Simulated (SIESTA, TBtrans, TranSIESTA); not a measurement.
# benzoquinonedithiolate between two C chains (relaxed at zero bias, lead layers held): electron transport, part 4 of 4

How does benzoquinonedithiolate between two C chains (relaxed at zero bias, lead layers held) carry current as the voltage rises? The current runs along the third cell vector; the first and last atoms are layers of the leads.

SIESTA 5.4.2, TranSIESTA 5.4.2 and TBtrans 5.4.2; PBEsol, numerical atomic orbitals (DZP), PseudoDojo norm-conserving files converted to PSML; Green functions with half-infinite leads (the session's first sound run).

So far, transmission at the Fermi level: step 5 (transmission at zero bias) 0.0334; step 7 (bias 0.1 V) 0.0325.

## 10. Self-consistent junction under bias, bias 0.4 V

This step: PBEsol, numerical atomic orbitals (DZP), PseudoDojo norm-conserving files converted to PSML; open system by non-equilibrium Green functions (TranSIESTA 5.4.2).

The bias moves on to 0.4 V from the last converged density.

File DEV.fdf:

```
SystemLabel DEV
NumberOfAtoms 28
NumberOfSpecies 4
%block ChemicalSpeciesLabel
  1 6 C
  2 16 S
  3 1 H
  4 8 O
%endblock ChemicalSpeciesLabel
LatticeConstant 1.0 Ang
%block LatticeVectors
  11.576777 0.000000 0.000000
  0.000000 9.000000 0.000000
  0.000000 0.000000 28.736036
%endblock LatticeVectors
AtomicCoordinatesFormat Ang
%block AtomicCoordinatesAndAtomicSpecies
  5.788388 4.500000 0.640000 1
  5.788388 4.500000 1.920000 1
  5.788388 4.500000 3.200000 1
  5.788388 4.500000 4.480000 1
  5.788388 4.500000 5.760000 1
  5.788388 4.500000 7.040000 1
  5.734575 4.499999 8.413759 1
  5.692324 4.499998 9.711404 1
  4.827223 4.499996 11.182166 2
  7.822056 4.499995 12.815338 3
  5.619416 4.499996 12.852201 1
  6.879861 4.499996 13.409539 1
  3.290854 4.499996 13.409438 4
  4.453822 4.499996 13.836277 1
  7.122952 4.499996 14.899761 1
  8.285916 4.499997 15.326602 4
  4.696909 4.499996 15.326494 1
  5.957357 4.499997 15.883843 1
  3.754712 4.499996 15.920701 3
  6.749539 4.499999 17.553878 2
  5.884462 4.499999 19.024596 1
  5.842196 4.500000 20.322343 1
  5.788388 4.500000 21.696036 1
  5.788388 4.500000 22.976036 1
  5.788388 4.500000 24.256036 1
  5.788388 4.500000 25.536036 1
  5.788388 4.500000 26.816036 1
  5.788388 4.500000 28.096036 1
%endblock AtomicCoordinatesAndAtomicSpecies
XC.Functional GGA
XC.Authors PBEsol
PAO.BasisSize DZP
PAO.EnergyShift 0.01 Ry
PAO.SplitNorm 0.15
Mesh.Cutoff 300 Ry
ElectronicTemperature 300 K
Spin non-polarized
MaxSCFIterations 120
SCF.MustConverge true
SCF.DM.Tolerance 0.002
SCF.H.Tolerance 0.03 eV
TS.SCF.DM.Tolerance 0.0001
TS.SCF.H.Tolerance 3.675e-04 Ry
SCF.Mixer.Method Pulay
SCF.Mixer.Weight 0.1
SCF.Mixer.History 4
WriteMullikenPop 1
%block kgrid.MonkhorstPack
  1 0 0 0.0
  0 1 0 0.0
  0 0 6 0.0
%endblock kgrid.MonkhorstPack
%block TS.Elecs
  Left
  Right
%endblock TS.Elecs
%block TS.Elec.Left
  HS ELEC.TSHS
  DM-init bulk
  chemical-potential Left
  semi-inf-direction -A3
  electrode-position 1
  bulk true
  Eta 0.0001 eV
  Out-of-core true
  tbt.Out-of-core false
%endblock TS.Elec.Left
%block TS.Elec.Right
  HS ELEC.TSHS
  DM-init bulk
  chemical-potential Right
  semi-inf-direction +A3
  electrode-position end -1
  bulk true
  Eta 0.0001 eV
  Out-of-core true
  tbt.Out-of-core false
%endblock TS.Elec.Right
%block TS.ChemPots
  Left
  Right
%endblock TS.ChemPots
%block TS.ChemPot.Left
  mu V/2
  contour.eq
    begin
      C-Left
      T-Left
    end
%endblock TS.ChemPot.Left
%block TS.Contour.C-Left
  part circle
  from -40.0 eV + V/2 to -10 kT + V/2
  points 25
  method g-legendre
%endblock TS.Contour.C-Left
%block TS.Contour.T-Left
  part tail
  from prev to inf
  points 10
  method g-fermi
%endblock TS.Contour.T-Left
%block TS.ChemPot.Right
  mu -V/2
  contour.eq
    begin
      C-Right
      T-Right
    end
%endblock TS.ChemPot.Right
%block TS.Contour.C-Right
  part circle
  from -40.0 eV - V/2 to -10 kT - V/2
  points 25
  method g-legendre
%endblock TS.Contour.C-Right
%block TS.Contour.T-Right
  part tail
  from prev to inf
  points 10
  method g-fermi
%endblock TS.Contour.T-Right
TS.Elecs.Neglect.Principal true
TS.Contours.Eq.Pole 2.5 eV
%block TS.Contours.nEq
  neq
%endblock TS.Contours.nEq
%block TS.Contour.nEq.neq
  part line
  from -|V|/2 - 5 kT to |V|/2 + 5 kT
  delta 0.02 eV
  method mid-rule
%endblock TS.Contour.nEq.neq
SaveElectrostaticPotential true
DM.UseSaveDM true
SolutionMethod transiesta
TS.Voltage 0.4 eV
TS.SCF.dQ.Converge false
TS.Contours.nEq.Eta 0.005 eV
```

Launch:

```
$ OMP_NUM_THREADS=1 mpirun -n 4 siesta DEV.fdf > main.scf0.4.out
```

What it wrote:

```text
[...]
initatomlists: Number of atoms, orbitals, and projectors:     28   348   248
siesta: k-grid: Number of k-points = 4
ts: Voltage                                         =    0.4000 Volts
Attempting to read DM, EDM from TSDE file... Succeeded...
InitMesh: MESH = 128 x 96 x 300 = 3686400
[...]
iscf     Eharris(eV)        E_KS(eV)     FreeEng(eV)     dDmax    Ef(eV) dHmax(eV)
[...]
ts-scf:   10    -6306.202475    -6306.196320    -6306.196320  0.000298 -4.856741  0.002873
ts-q:    64.410    22.363     1.583    22.363     1.579 -0.653E-01
[...]
ts-q:    64.410    22.363     1.583    22.363     1.579 -0.652E-01
ts-scf:   13    -6306.191349    -6306.191601    -6306.191601  0.000066 -4.856741  0.001129
[...]
SCF Convergence by DM+H criterion
max |DM_out - DM_in|         :     0.0000661218
max |H_out - H_in|      (eV) :     0.0011289905
     Q(TS) - Q(dev)          :    -0.0652192558
SCF cycle converged after 13 iterations
Total charge                  [Q]  :    113.93478
Excess charge                [dQ]  : -6.52193E-02
siesta:         Total =   -5083.515979
siesta:         Fermi =      -4.856741
dhscf: Vacuum level (max, mean) =    0.277900   -0.164782 eV
Job completed
```

Elapsed: 20 s, on 4 MPI ranks of Arm Neoverse V1, shared host; peak memory 1.3 GiB.

Electrostatic, mean over the points within 1.5 Å of the atoms' projections. Table of potential energy less that at 0 V, bias 0.4 V by z:

```tsv
z (Å)	potential energy less that at 0 V, bias 0.4 V (eV)
0	0.200
1	0.194
2	0.188
3	0.183
4	0.179
5	0.176
6	0.175
7	0.178
8	0.169
9	0.158
10	0.149
11	0.129
12	0.117
13	0.0972
14	0.0690
15	0.0217
16	-0.0176
17	-0.0692
18	-0.0934
19	-0.134
20	-0.142
21	-0.163
22	-0.171
23	-0.170
24	-0.173
25	-0.178
26	-0.184
27	-0.191
28	-0.197
```

The open region is not held to a fixed charge; it ends 0.065 electron under neutrality, which can shift levels.

## 11. Transmission and current under bias, bias 0.4 V

This step: PBEsol, numerical atomic orbitals (DZP), PseudoDojo norm-conserving files converted to PSML; open system by non-equilibrium Green functions (TBtrans 5.4.2).

File TBT.fdf:

```
TS.Voltage 0.4 eV
%block TBT.k
  1 0 0 0.0
  0 1 0 0.0
  0 0 1 0.0
%endblock TBT.k
%block TBT.Contour.line
  from -2.0125 eV to 2.0125 eV
  delta 0.025 eV
  method mid-rule
%endblock TBT.Contour.line
TBT.T.Bulk true
TBT.DOS.Gf true
TBT.T.Eig 3
TBT.Elecs.Eta 0.0001 eV
TBT.DOS.A true
TBT.Current.Orb true
%include DEV.fdf
```

Launch:

```
$ OMP_NUM_THREADS=1 mpirun -n 4 tbtrans TBT.fdf > main.tbt0.4.out
```

What it wrote:

```text
[set-up: chosen lines alone; mixer, timer, moment and ruler lines and repeats of a warning are left out throughout]
                           *  WELCOME TO TBtrans  *
reinit: Reading from file TBT.fdf
reinit: System Label: DEV
tbt: Number of transport k-points = 1
tbt: Electronic temperature (reference)             =  300.0000 K
tbt: Voltage                                        =    0.4000 Volts
tbt:           >> Electrodes <<
tbt: >> Left
tbt:   Chemical shift                               =    0.200000 eV
tbt:   Electronic temperature                       =  300.000000 K
[...]
tbt: >> Right
tbt:   Chemical shift                               =   -0.200000 eV
tbt:   Electronic temperature                       =  300.000000 K
tbt:   Electrode self-energy imaginary Eta          =  0.1000E-03 eV
ts:              >> TBtrans contour <<
 Left principal cell is perfect!
 Right principal cell is perfect!
Region (16): [A]-device
  [ 7 -- 22 ]
  [ 1 -- 6 ]
  [ 23 -- 28 ]
Region (3): [TRI] device region
tbt: [memory] sum of electrode and sparse: 2.197 MB
tbt: Estimated file size of DEV.TBT.nc: 16.729 MB
[...]
Currents (ensure entire Fermi function window):
Left -> Right, V [V] / I [A]: 0.400000     V / 0.687804E-06 A
Left -> Right, V [V] / P [W]: 0.400000     V / -.673511E-07 W
```

Run time: 3.4 s. Hardware: 4 MPI ranks; peak memory 0.19 GiB.

One spin; bias 0.4 V. Table of transmission by energy, zero at the mean Fermi level:

```tsv
energy (eV)	transmission
-2.000	0.490
-1.800	0.455
-1.725	1.28
-1.600	1.16
-1.525	1.23
-1.400	0.952
-1.200	0.393
-1.000	0.183
-0.800	0.0962
-0.600	0.0535
-0.400	0.0303
-0.200	0.0183
0.000	0.0234
0.200	0.142
0.400	0.995
0.600	0.307
0.800	0.158
1.000	0.115
1.200	0.101
1.400	0.100
1.600	0.109
1.800	0.131
2.000	0.174
```

The current is 1.38 μA for both spins, so I/V is 0.0444 G0. TBtrans prints one spin, half of that.

## 12. The open system under bias, bias 0.7 V

This step: PBEsol, numerical atomic orbitals (DZP), PseudoDojo norm-conserving files converted to PSML; open system by non-equilibrium Green functions (TranSIESTA 5.4.2).

The bias moves on to 0.7 V from the last converged density.

Changes to DEV.fdf since step 10:

```diff
@@ -153,3 +153,3 @@
 SolutionMethod transiesta
-TS.Voltage 0.4 eV
+TS.Voltage 0.7 eV
 TS.SCF.dQ.Converge false
```

Launch:

```
$ OMP_NUM_THREADS=1 mpirun -n 4 siesta DEV.fdf > main.scf0.7.out
```

What it wrote:

```text
[...]
initatomlists: Number of atoms, orbitals, and projectors:     28   348   248
siesta: k-grid: Number of k-points = 4
ts: Voltage                                         =    0.7000 Volts
Attempting to read DM, EDM from TSDE file... Succeeded...
InitMesh: MESH = 128 x 96 x 300 = 3686400
[...]
iscf     Eharris(eV)        E_KS(eV)     FreeEng(eV)     dDmax    Ef(eV) dHmax(eV)
[...]
ts-scf:   16    -6306.123852    -6306.131544    -6306.131544  0.000262 -4.856741  0.002583
ts-q:    64.417    22.363     1.585    22.363     1.577 -0.583E-01
[...]
ts-q:    64.417    22.363     1.585    22.363     1.577 -0.583E-01
ts-scf:   19    -6306.136147    -6306.136619    -6306.136619  0.000065 -4.856741  0.001335
[...]
SCF Convergence by DM+H criterion
max |DM_out - DM_in|         :     0.0000645357
max |H_out - H_in|      (eV) :     0.0013353449
     Q(TS) - Q(dev)          :    -0.0582807694
SCF cycle converged after 19 iterations
Total charge                  [Q]  :    113.94172
Excess charge                [dQ]  : -5.82808E-02
siesta:         Total =   -5083.460997
siesta:         Fermi =      -4.856741
dhscf: Vacuum level (max, mean) =    0.353509   -0.147697 eV
Job completed
```

The job ended after 27 s (4 MPI ranks; peak memory 1.2 GiB).

Electrostatic, mean over the points within 1.5 Å of the atoms' projections. Potential energy less that at 0 V, bias 0.7 V against z:

```tsv
z (Å)	potential energy less that at 0 V, bias 0.7 V (eV)
0	0.350
1	0.340
2	0.330
3	0.322
4	0.315
5	0.310
6	0.310
7	0.314
8	0.301
9	0.284
10	0.272
11	0.244
12	0.229
13	0.209
14	0.166
15	0.0853
16	0.00887
17	-0.0985
18	-0.147
19	-0.224
20	-0.242
21	-0.281
22	-0.296
23	-0.294
24	-0.301
25	-0.311
26	-0.322
27	-0.333
28	-0.344
```

The open region is not held to a fixed charge; it ends 0.058 electron under neutrality, which can shift levels.

## 13. Side by side

Results by setting:

```tsv
bias (V)	excess charge of the open region (e)
0.1	-0.0693
0.2	-0.0683
0.4	-0.0652
0.7	-0.0583
```

The runs together. The potential energy less that at 0 V by z:

```tsv
z (Å)	0.1 (eV)	0.2 (eV)	0.4 (eV)	0.7 (eV)
0	0.0500	0.1000	0.200	0.350
1	0.0485	0.0970	0.194	0.340
2	0.0470	0.0941	0.188	0.330
3	0.0457	0.0915	0.183	0.322
4	0.0445	0.0893	0.179	0.315
5	0.0436	0.0877	0.176	0.310
6	0.0433	0.0873	0.175	0.310
7	0.0440	0.0888	0.178	0.314
8	0.0412	0.0836	0.169	0.301
9	0.0381	0.0775	0.158	0.284
10	0.0350	0.0719	0.149	0.272
11	0.0284	0.0598	0.129	0.244
12	0.0242	0.0520	0.117	0.229
13	0.0162	0.0384	0.0972	0.209
14	0.00803	0.0228	0.0690	0.166
15	-0.00406	-0.00123	0.0217	0.0853
16	-0.0123	-0.0190	-0.0176	0.00887
17	-0.0221	-0.0407	-0.0692	-0.0985
18	-0.0268	-0.0511	-0.0934	-0.147
19	-0.0353	-0.0692	-0.134	-0.224
20	-0.0369	-0.0728	-0.142	-0.242
21	-0.0417	-0.0828	-0.163	-0.281
22	-0.0432	-0.0860	-0.171	-0.296
23	-0.0429	-0.0855	-0.170	-0.294
24	-0.0436	-0.0870	-0.173	-0.301
25	-0.0448	-0.0894	-0.178	-0.311
26	-0.0462	-0.0923	-0.184	-0.322
27	-0.0477	-0.0953	-0.191	-0.333
28	-0.0492	-0.0985	-0.197	-0.344
```

## 14. Transmission and current under bias, bias 0.7 V

This step: PBEsol, numerical atomic orbitals (DZP), PseudoDojo norm-conserving files converted to PSML; open system by non-equilibrium Green functions (TBtrans 5.4.2).

Changes to TBT.fdf since step 11:

```diff
@@ -1,2 +1,2 @@
-TS.Voltage 0.4 eV
+TS.Voltage 0.7 eV
 %block TBT.k
```

Launch:

```
$ OMP_NUM_THREADS=1 mpirun -n 4 tbtrans TBT.fdf > main.tbt0.7.out
```

What it wrote:

```text
[set-up: chosen lines alone; mixer, timer, moment and ruler lines and repeats of a warning are left out throughout]
                           *  WELCOME TO TBtrans  *
reinit: Reading from file TBT.fdf
reinit: System Label: DEV
tbt: Number of transport k-points = 1
tbt: Electronic temperature (reference)             =  300.0000 K
tbt: Voltage                                        =    0.7000 Volts
tbt:           >> Electrodes <<
tbt: >> Left
tbt:   Chemical shift                               =    0.350000 eV
tbt:   Electronic temperature                       =  300.000000 K
[...]
tbt: >> Right
tbt:   Chemical shift                               =   -0.350000 eV
tbt:   Electronic temperature                       =  300.000000 K
tbt:   Electrode self-energy imaginary Eta          =  0.1000E-03 eV
ts:              >> TBtrans contour <<
 Left principal cell is perfect!
 Right principal cell is perfect!
Region (16): [A]-device
  [ 7 -- 22 ]
  [ 1 -- 6 ]
  [ 23 -- 28 ]
Region (3): [TRI] device region
tbt: [memory] sum of electrode and sparse: 2.197 MB
tbt: Estimated file size of DEV.TBT.nc: 16.729 MB
[...]
Currents (ensure entire Fermi function window):
Left -> Right, V [V] / I [A]: 0.700000     V / 0.151131E-05 A
Left -> Right, V [V] / P [W]: 0.700000     V / -.244140E-06 W
```

Run time: 3.4 s. Hardware: 4 MPI ranks; peak memory 0.2 GiB.

One spin; bias 0.7 V. Transmission against energy, zero at the mean Fermi level:

```tsv
energy (eV)	transmission
-2.000	0.467
-1.900	0.487
-1.800	0.497
-1.700	0.401
-1.625	1.22
-1.600	1.12
-1.500	1.17
-1.450	1.21
-1.400	1.17
-1.300	0.868
-1.200	0.550
-1.100	0.353
-1.000	0.237
-0.900	0.166
-0.800	0.120
-0.700	0.0887
-0.600	0.0663
-0.500	0.0500
-0.400	0.0378
-0.300	0.0286
-0.200	0.0219
-0.100	0.0178
0.000	0.0173
0.100	0.0245
0.200	0.0534
0.300	0.162
0.400	0.600
0.475	1.00
0.500	0.949
0.600	0.494
0.700	0.282
0.800	0.194
0.900	0.151
1.000	0.127
1.100	0.113
1.200	0.105
1.300	0.101
1.400	0.0994
1.500	0.101
1.600	0.105
1.700	0.111
1.800	0.121
1.900	0.135
2.000	0.155
```

The current is 3.02 μA for both spins, so I/V is 0.0557 G0. TBtrans prints one spin, half of that.

## 15. Side by side

The runs compared:

```tsv
bias (V)	current (A, both spins)
0.1	2.94e-7
0.2	6.10e-7
0.4	1.38e-6
0.7	3.02e-6
```

The runs together. The transmission by energy, zero at the mean Fermi level:

```tsv
energy (eV)	0.1	0.2	0.4	0.7
-2.000	0.503	0.500	0.490	0.467
-1.800	0.351	0.329	0.455	0.497
-1.775	1.27	0.883	0.378	0.494
-1.750	1.22	1.28	0.367	0.484
-1.725	1.14	1.16	1.28	0.459
-1.625	1.20	1.19	1.13	1.22
-1.600	1.23	1.21	1.16	1.12
-1.575	1.24	1.23	1.19	1.09
-1.400	0.792	0.826	0.952	1.17
-1.200	0.329	0.341	0.393	0.550
-1.000	0.159	0.164	0.183	0.237
-0.800	0.0849	0.0872	0.0962	0.120
-0.600	0.0473	0.0486	0.0535	0.0663
-0.400	0.0266	0.0274	0.0303	0.0378
-0.200	0.0174	0.0175	0.0183	0.0219
0.000	0.0325	0.0300	0.0234	0.0173
0.200	0.267	0.233	0.142	0.0534
0.350	1.000	1.01	0.874	0.311
0.400	0.791	0.844	0.995	0.600
0.475	0.475	0.507	0.656	1.00
0.600	0.250	0.261	0.307	0.494
0.800	0.144	0.147	0.158	0.194
1.000	0.111	0.112	0.115	0.127
1.200	0.100	0.100	0.101	0.105
1.400	0.101	0.101	0.100	0.0994
1.600	0.113	0.112	0.109	0.105
1.800	0.138	0.136	0.131	0.121
2.000	0.186	0.183	0.174	0.155
```

## 16. Current against voltage

This step: PBEsol, numerical atomic orbitals (DZP), PseudoDojo norm-conserving files converted to PSML; open system by non-equilibrium Green functions (SIESTA post-processed).

The currents of all voltages are gathered, beside the estimate that a fixed zero-bias T(E) would give.

The current through one cell, both spins by bias:

```tsv
bias (V)	self-consistent (μA)	from the zero-bias transmission (μA)
0.000	0	0
0.100	0.294	0.305
0.200	0.610	0.695
0.400	1.38	2.32
0.700	3.02	10.2
```

## 17. The electrode run with other settings

This step: PBEsol, numerical atomic orbitals (DZP), PseudoDojo norm-conserving files converted to PSML; periodic bulk run (SIESTA 5.4.2).

System of this step: principal layer of the lead. The cell holds 6 atoms: 6 C. Its edges and angles: a = 11.577 Å, b = 9.000 Å, c = 7.680 Å, α = 90.0°, β = 90.0°, γ = 90.0°. Vacuum lies along a and b. The structure's axis is c.

File ELEC.fdf:

```
SystemLabel ELEC
NumberOfAtoms 6
NumberOfSpecies 4
%block ChemicalSpeciesLabel
  1 6 C
  2 16 S
  3 1 H
  4 8 O
%endblock ChemicalSpeciesLabel
LatticeConstant 1.0 Ang
%block LatticeVectors
  11.576777 0.000000 0.000000
  0.000000 9.000000 0.000000
  0.000000 0.000000 7.680000
%endblock LatticeVectors
AtomicCoordinatesFormat Ang
%block AtomicCoordinatesAndAtomicSpecies
  5.788388 4.500000 0.640000 1
  5.788388 4.500000 1.920000 1
  5.788388 4.500000 3.200000 1
  5.788388 4.500000 4.480000 1
  5.788388 4.500000 5.760000 1
  5.788388 4.500000 7.040000 1
%endblock AtomicCoordinatesAndAtomicSpecies
XC.Functional GGA
XC.Authors PBEsol
PAO.BasisSize DZP
PAO.EnergyShift 0.01 Ry
PAO.SplitNorm 0.15
Mesh.Cutoff 300 Ry
ElectronicTemperature 300 K
Spin non-polarized
MaxSCFIterations 100
SCF.MustConverge true
SCF.DM.Tolerance 0.0001
SCF.H.Tolerance 0.001 eV
SCF.Mixer.Method Pulay
SCF.Mixer.Weight 0.1
SCF.Mixer.History 10
WriteMullikenPop 1
%block kgrid.MonkhorstPack
  1 0 0 0.0
  0 1 0 0.0
  0 0 40 0.0
%endblock kgrid.MonkhorstPack
Diag.ParallelOverK true
TS.HS.Save true
TS.DE.Save true
```

Launch:

```
$ OMP_NUM_THREADS=1 mpirun -n 4 siesta ELEC.fdf > main.v0.lead.out
```

What it wrote:

```text
[citations, the echo of the input, basis dumps, timers and the abort block are left out]
Parallelisations: MPI
NetCDF support
NetCDF-4 support
Lua support
DFT-D3 support

Runtime information:

                           ***********************
                           *  WELCOME TO SIESTA  *
                           ***********************

 NOTE: Siesta V5 introduces some new defaults for basis-set generation
 NOTE: which might lead to slightly different numerical results.
 NOTE: Please see the manual for full details and compatibility measures.

reinit: Reading from file ELEC.fdf

reinit: -----------------------------------------------------------------------
reinit: System Name:
reinit: -----------------------------------------------------------------------
reinit: System Label: ELEC
reinit: -----------------------------------------------------------------------

initatom: Reading input for the pseudopotentials and atomic orbitals ----------
Species number:   1 Atomic number:    6 Label: C
Species number:   2 Atomic number:   16 Label: S
Species number:   3 Atomic number:    1 Label: H
Species number:   4 Atomic number:    8 Label: O

Ground state valence configuration (from tables):   2s02  2p02  3d00  4f00
Ground state valence configuration (from tables):   3s02  3p04  3d00  4f00
Ground state valence configuration (from tables):   1s01  2p00  3d00  4f00
Ground state valence configuration (from tables):   2s02  2p04  3d00  4f00

---- Processing specs for species: C
pseudo_read: ERROR: Pseudopotential file not found: C.{vps,psf,psml}

Stopping Program from Node:    0

Stopping Program from Node:    0
```

Wall time 0.53 s (4 MPI ranks); peak memory 0.2 GiB.

The input was rejected at the start.

The fault put into the input: a pseudopotential set that isn't there (pseudo = "dojo-sr-scan-0.4").

The files named were not found; the set has to be one that is installed.

## 18. Summary of results

- conductance, first run: 0.0375 G₀
- largest force component left on a free atom in the relaxation shown, at its settings: 0.0360 eV/Å
- current at 0.7 V, first run: 3.02 μA

**Reading.** The junction conducts 0.0375 G0 at zero bias and carries 3.02 μA at 0.7 V. The junction passes 1.9 % of what the lead's channels allow, which is tunnelling. At 0.7 V the self-consistent current is 0.30 times what the zero-bias transmission gives. Semilocal functionals misplace molecular levels, as a rule towards the Fermi level. In the first case T(E) lies between 0.021 and 0.065 within 0.08 eV of the Fermi level, so small shifts of the levels move the conductance much. The leads are evenly spaced chains of single atoms, an idealisation: real ones can dimerise or buckle, and some carry moments.

[Logs are printed without paths, hosts, clocks, repeated set-up lines and the standing remarks that a program may print on its own settings, such as how far it seeks lower states.]

[Hosts, paths, dates, database ids (printed as entryN), source tags and the programs' standing remarks are cut or masked in the printed files.]

[The hand estimate by Mott's formula is printed only where it lies within 25 % of the full integral.]
